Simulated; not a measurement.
# 1T-NiSe2 monolayer in a perpendicular field, part 2 of 3

Aim: how the 1T-NiSe2 monolayer screens a field along its normal, and what the field does to its bands. A positive field points along +c.

Plane-wave DFT, PBE-D3(BJ), built-in PAW.

So far. Step 2 (Relaxing the slab): The lattice constant a goes from 3.550 to 3.493 Å.

**3. Single point, field 0**

A sawtooth potential applies the field, turning back in the middle of the vacuum. With the dipole correction the typed value is the field outside the slab. The induced dipole is small, so the SCF threshold is tight.

The cell differs from the one that the last finished run ended in (c 35.441 → 20.517 Å).

Input file input.yaml:

```yaml
crystal:
  lattice:
    - [3.4928868165, 0.0, 0.0]
    - [-1.7464434082, 3.0249287156, 0.0]
    - [0.0, 0.0, 20.517266056]
  atoms:
    - { symbol: Se, position: [0.6666666667, 0.3333333333, 0.4386549346] }
    - { symbol: Ni, position: [0.0, 0.0, 0.5] }
    - { symbol: Se, position: [0.3333333333, 0.6666666667, 0.5613450654] }
kpoints:
  mp_grid: { grid: [18, 18, 1] }
  band_path:
    path: [[0, 0, 0], [0.5, 0, 0], [0.33333333, 0.33333333, 0], [0, 0, 0]]
    npoints: 16
hamiltonian:
  xc: pbe
  dispersion: d3bj
scf:
  occupations: { method: fermi_dirac, width: 0.02585 }
  convergence: { dr2_threshold: 1.0e-10 }
efield:
  axis: 3
  dipole_correction: true
  ramp_position: 0.97
  ramp_width: 0.06
  amplitude: 0
output:
  dos: { projected: true, e_range: [-6, 5] }
  write_potential: true
  write_density: true
  volumetric_format: npy
  elf: true
```

Run with:

```bash
> dft run input.yaml --threads 2 --pin off --max-ram 3072MiB --backend cpu --events-out ev --progress --plain --runs-dir out
```

Numbers of over 12 decimals in the logs are rounded to 6 here.

The log of the run:

```text
[...]
Crystal: 3 atoms, lattice volume = 216.780 Å³
Basis set: ecut = 420 eV, 4239 PW (Γ)
Bands: 30, of which v1, the nominal top of the filled ones, is band 25 counted from 1 (24 counted from 0)
Symmetry: 6 space group operations
k-points: 37 of 324 (time reversal used)
[...]
SCF iter   1: F=—  HF=-16779.408529 eV  |F-HF|=—  |Δ(HF+E_count)|=         —  Δρ=7.21e-3  dr2=9.58e-2  ethr=1.77e-3  p=0.000 e·Å  D=1.38e-14 V/Å  ΔV_dip=-0.00 eV  dr2_dipole=3.82e-8  V_vac-E_F(+/−)=4.94/4.94 eV  ⟨swp⟩=9.1  Hψ=5466  notcnv=0
efield: sawtooth ramp at fractional position 0.9700 (set: `efield.ramp_position`, or a place that a band, a saddle search or an elastic batch's reference lends), width 0.0600; the density the first Hamiltonian is built on has a dipole p = 0.000 e·Å; the dipole correction subtracts the counter field D = 1.38e-14 V/Å, which shifts the + side's vacuum level by -0.00 eV against the − side's; the planar-averaged density in the ramp window peaks in size at 1.5e-5 e/Å³
[...]
SCF iter   2: F=—  HF=-16779.426379 eV  |F-HF|=—  |Δ(HF+E_count)|=   1.78e-2  Δρ=1.44e-2  dr2=3.51e-1  ethr=1.92e-4  p=0.000 e·Å  D=5.16e-5 V/Å  ΔV_dip=-0.00 eV  dr2_dipole=2.70e-7  V_vac-E_F(+/−)=4.97/4.97 eV  ⟨swp⟩=3.3  Hψ=2064  notcnv=0  defer=9  recentre
[...]
SCF iter  11: F=-16779.399984 eV  HF=-16779.399984 eV  |F-HF|=1.13e-10  |Δ(HF+E_count)|=   1.39e-9  Δρ=9.37e-8  dr2=1.16e-11  ethr=1.00e-12  p=0.000 e·Å  D=3.64e-8 V/Å  ΔV_dip=-0.00 eV  dr2_dipole=5.67e-15  V_vac-E_F(+/−)=4.87/4.87 eV  ⟨swp⟩=1.3  Hψ=2517  notcnv=0
SCF 1 converged in 11 iterations: F = -16779.399984 eV  dr2 = 1.16e-11
[...]
NSCF: frozen V_eff on 49 k-points
efield: sawtooth ramp at fractional position 0.9700 (kept from the solve that this one continues, or follows in the run), width 0.0600; the density the first Hamiltonian is built on has a dipole p = 0.000 e·Å; the dipole correction subtracts the counter field D = 3.64e-8 V/Å, which shifts the + side's vacuum level by -0.00 eV against the − side's; the planar-averaged density in the ramp window peaks in size at 1.7e-5 e/Å³
WARN: The output density's exchange-correlation potential varies sharply where the density is thin. Do not read a vacuum level from v_tot or v_xc, or from such a field of the output density. On a cell that repeats whose density bears no net charge and no dipole along the vacuum's axis use v_es (v_loc + v_h of the components); under efield.dipole_correction with no amplitude use v_es + v_field, which holds any externa [...]
SCF converged after 11 iterations
Free energy (F): -16779.399984 eV
[...]
Internal energy: -16779.398953 eV  (E = F + TS)
E sigma→0 (E₀):  -16779.399469 eV
Entropy (-TS):   -0.001030 eV (-0.343 meV/atom)
Fermi energy:    -0.683373 eV
Dipole field:    D = -0.000000 V/Å  (p = -0.000000 e·Å, saw-weighted, corrected)
Work function:   Φ+ = 4.8700 eV   Φ− = 4.8700 eV
Levels:          The Fermi level and band energies are counted from a zero that moves with the ramp; work functions are not
[...]
--- Band table (eV; the first three rows and the last of 37) ---
  k-point 0: bands = [... 21 lower, -2.5077, -1.7914, -0.7049, -0.7049, 0.8506, 0.8506, 3.4623, 3.8392, ... 1 higher]
  k-point 1: bands = [... 21 lower, -2.5419, -1.7301, -0.9021, -0.7591, 0.6484, 0.8285, 3.5367, 3.8886, ... 1 higher]
  k-point 2: bands = [... 21 lower, -2.6532, -1.5840, -1.3245, -0.9180, 0.1663, 0.7764, 3.7283, 4.0206, ... 1 higher]
  k-point 36: bands = [... 21 lower, -3.9384, -3.1420, -2.4682, -2.4682, -0.3052, -0.3052, 5.2097, 6.9081, ... 1 higher]
```

Run time: 14 s. Hardware: 2 threads of Intel Xeon Platinum 8375C at 2.90GHz (Ice Lake), shared host; peak memory 0.65 GiB.

Numbers from this step:

| Property | Result |
| --- | --- |
| energy at zero smearing | -16779.3995 eV |
| dipole along the normal | -7.29e-8 e·Å |
| gap along the path | 0.08738 eV |
| smallest direct gap along the path | 0.7511 eV |
| ionisation energy, upper face | 4.892 eV |
| electron affinity, upper face | 4.804 eV |
| gap, the smaller of path and mesh | 0.08738 eV |

Running mean over a fixed 2.7 Å (it still follows the layers) of the planar mean; the ramp of the sawtooth is left out. The electron's electrostatic potential energy less the Fermi level by z:

```
z (Å)  electron's electrostatic potential energy less the Fermi level (eV)
 2.85                                                                 4.87
 3.28                                                                 4.87
 3.70                                                                 4.87
 3.99                                                                 4.87
 4.42                                                                 4.87
 4.84                                                                 4.87
 5.27                                                                 4.86
 5.70                                                                 4.85
 5.98                                                                 4.82
 6.41                                                                 4.70
 6.84                                                                 4.28
 7.27                                                                 3.19
 7.69                                                                 1.78
 8.12                                                                0.212
 8.41                                                                -1.06
 8.83                                                                -3.28
 9.26                                                                -5.46
 9.69                                                                -6.83
10.12                                                                -7.16
10.40                                                                -7.16
10.83                                                                -6.83
11.26                                                                -5.46
11.68                                                                -3.28
12.11                                                                -1.06
12.40                                                                0.212
12.82                                                                 1.78
13.25                                                                 3.19
13.68                                                                 4.28
14.11                                                                 4.70
14.53                                                                 4.82
14.82                                                                 4.85
15.25                                                                 4.86
15.67                                                                 4.87
16.10                                                                 4.87
16.53                                                                 4.87
16.81                                                                 4.87
17.24                                                                 4.87
17.67                                                                 4.87
```

The density of states has structure finer than the step of the table below, so its rows give means over 0.2 eV, whole bins alone (the curve runs from -6 to 2.05 eV). Peaks (eV: height): -5.01: 8.98, -4.10: 8.91, -3.93: 14.7, -3.74: 7.57, -2.31: 19.4, -2.03: 7.56, 0.81: 7.42.

Table of density of states by energy, zero at the Fermi level of the run, which the smearing sets inside the gap; means over each step:

```
energy (eV)  density of states (states/eV a cell)
       -5.8                                  1.61
       -5.6                                 0.992
       -5.4                                 0.829
       -5.2                                  2.66
       -5.0                                  6.14
       -4.8                                  3.53
       -4.6                                  1.10
       -4.4                                  1.08
       -4.2                                  2.96
       -4.0                                  7.20
       -3.8                                  4.76
       -3.6                                  3.21
       -3.4                                  3.33
       -3.2                                  2.10
       -3.0                                  2.90
       -2.8                                  3.47
       -2.6                                  1.97
       -2.4                                  8.51
       -2.2                                  4.29
       -2.0                                  5.53
       -1.8                                  3.74
       -1.6                                  3.60
       -1.4                                  2.64
       -1.2                                  2.15
       -1.0                                  2.32
       -0.8                                  1.87
       -0.6                                  2.06
       -0.4                                 0.596
       -0.2                                 0.502
        0.0                                 0.270
        0.2                                  2.90
        0.4                                  3.24
        0.6                                  2.41
        0.8                                  4.78
        1.0                                  2.26
        1.2                                  2.82
        1.4                                  1.22
        1.6                                0.0801
        1.8                                     0
```

Projected DOS per atom over height of the atomic layer and energy from the Fermi level. Layers: Se Ni Se from below.

Ten even steps from '_' (0.00 states/eV) to '@' (3.90 states/eV), each cell a mean:
```
______
______
::..::
--::--
::::::
......
______
..__..
::..::
..--..
..**..
..@@..
..@@..
..++..
..==..
::==::
::%%::
__..__
::::::
==::==
______
..__..
```
Columns: height of the atomic layer (Å) from 9 to 11.5; rows upwards: energy from the Fermi level (eV) from -5.96 to 2.05.

Electronic bands along the path, in eV, zero at the Fermi level of the run, which the smearing sets inside the gap:

```
  point  band 22  band 23  band 24  band 25  band 26  band 27  band 28  band 29
      Γ    -1.82    -1.11    -0.02    -0.02     1.53     1.53     4.15     4.52
halfway    -2.32    -1.53    -0.96    -0.91     0.13     1.34     5.01     5.35
      M    -2.41    -2.35    -2.20    -2.15     0.83     1.28     4.31     6.05
halfway    -2.66    -2.38    -1.93    -1.75     0.47     0.76     5.38     7.08
      K    -3.25    -2.46    -1.78    -1.78     0.38     0.38     5.89     7.59
halfway    -2.32    -1.63    -1.60    -0.71     0.39     0.69     5.48     5.54
      Γ    -1.82    -1.11    -0.02    -0.02     1.53     1.53     4.15     4.52
```

Electrostatic potential energy in the ca plane at fractional y = 0.000, with atoms of Ni within 0.2 Å of it. With pseudopotentials it is smooth inside the atoms' cores, unlike the true potential.

Ten even steps from '0' (-29 eV) to '9' (4 eV), each cell a mean:
```
99999999999999999999970000489999999999999999
99999999999999999999885113789999999999999999
99999999999999999998888777888999999999999999
99999999999999999987678888767899999999999999
99999999999999999987668888756899999999999999
99999999999999999998778888777899999999999999
99999999999999999999887546888999999999999999
99999999999999999999972000589999999999999999
99999999999999999999960000389999999999999999
```
Columns run along c (16.0 Å, from fractional 0.08 to 0.86 of the cell; values clipped at the 3rd and 97th percentile), rows up along a (3.5 Å). Atoms in or near the plane, at fractional coordinates: Ni at (0.50, 0.00).

Valence density in the ca plane at fractional y = 0.000, with atoms of Ni within 0.2 Å of it. It is the smooth field of the valence electrons, not physical close to the nuclei.

Ten steps, logarithmic in the rise over the least value, from '0' (0 e/Å³) to '9' (41 e/Å³), each cell a mean:
```
00000000000000000000014886200000000000000000
00000000000000000000012342100000000000000000
00000000000000000000111111110000000000000000
00000000000000000001111001111000000000000000
00000000000000000001111001111000000000000000
00000000000000000001111111111000000000000000
00000000000000000000011221110000000000000000
00000000000000000000013664100000000000000000
00000000000000000000015997200000000000000000
```
Columns run along c (16.0 Å, from fractional 0.08 to 0.86 of the cell), rows up along a (3.5 Å). Atoms in or near the plane, at fractional coordinates: Ni at (0.50, 0.00).

ELF in the ca plane at fractional y = 0.000, with atoms of Ni within 0.2 Å of it. It is the smooth field of the valence electrons, not physical close to the nuclei.

Ten even steps from '0' (0.00) to '9' (0.71), each cell a mean:
```
00000000000000000001223674222100000000000000
00000000000000000123432332344310000000000000
00000000000000012467875224688753100000000000
00000000000000024799997335899986310000000000
00000000000000125899997335899996310000000000
00000000000000013689986335899874200000000000
00000000000000001245663222466531000000000000
00000000000000000012322453232100000000000000
00000000000000000001224785321000000000000000
```
Columns run along c (16.0 Å, from fractional 0.08 to 0.86 of the cell), rows up along a (3.5 Å). Atoms in or near the plane, at fractional coordinates: Ni at (0.50, 0.00).

The gap is 0.09 eV, with the valence edge 4.89 eV and the conduction edge 4.80 eV under the upper vacuum level.

**4. Single point, field 0.1 V/Å**

input.yaml, as its differences from that of step 3:

```diff
@@ -25,5 +25,4 @@
   ramp_width: 0.06
-  amplitude: 0
+  amplitude: 0.1
 output:
-  dos: { projected: true, e_range: [-6, 5] }
   write_potential: true
@@ -31,2 +30 @@
   volumetric_format: npy
-  elf: true
```

The log of the run:

```text
[...]
Crystal: 3 atoms, lattice volume = 216.780 Å³
Basis set: ecut = 420 eV, 4239 PW (Γ)
Bands: 30, of which v1, the nominal top of the filled ones, is band 25 counted from 1 (24 counted from 0)
Symmetry: 6 space group operations
k-points: 37 of 324 (time reversal used)
[...]
k-point 0: bands = [... 21 lower, -2.5084, -1.7920, -0.7055, -0.7055, 0.8500, 0.8500, 3.3497, 3.9067, ... 1 higher]
  k-point 1: bands = [... 21 lower, -2.5426, -1.7308, -0.9028, -0.7597, 0.6478, 0.8279, 3.4158, 3.9675, ... 1 higher]
  k-point 2: bands = [... 21 lower, -2.6539, -1.5848, -1.3250, -0.9187, 0.1656, 0.7757, 3.5897, 4.1233, ... 1 higher]
  k-point 36: bands = [... 21 lower, -3.9390, -3.1427, -2.4704, -2.4672, -0.3060, -0.3056, 5.2084, 6.8752, ... 1 higher]
[key lines of the parts left out:]
SCF converged after 13 iterations
Free energy (F): -16779.401430 eV
Fermi energy:    -0.684015 eV
Dipole field:    D = 0.024151 V/Å  (p = 0.028932 e·Å, saw-weighted, corrected)
```

It took 14 s on 2 threads; peak memory 0.62 GiB.

The dipole is 0.0289 e·Å, and the gap 0.087 eV.

(Continued in part 3 of 3.)

[Logs are printed without paths, hosts, clocks, repeated set-up lines and the standing remarks that a program may print on its own settings, such as how far it seeks lower states.]

[Hosts, paths, dates, database ids (printed as entryN), source tags and the programs' standing remarks are cut or masked in the printed files.]

[Maps of the electrostatic potential energy from the program leave out the sawtooth potential of an applied field or a dipole correction, so their vacuum need not be flat; planar profiles and work functions include it.]

[The density of states shown here was stored with 400 of the rows of the run's finer table, so its peaks can read low, often by over a quarter, or be missed, and its means over a window can be off by a tenth or more.]
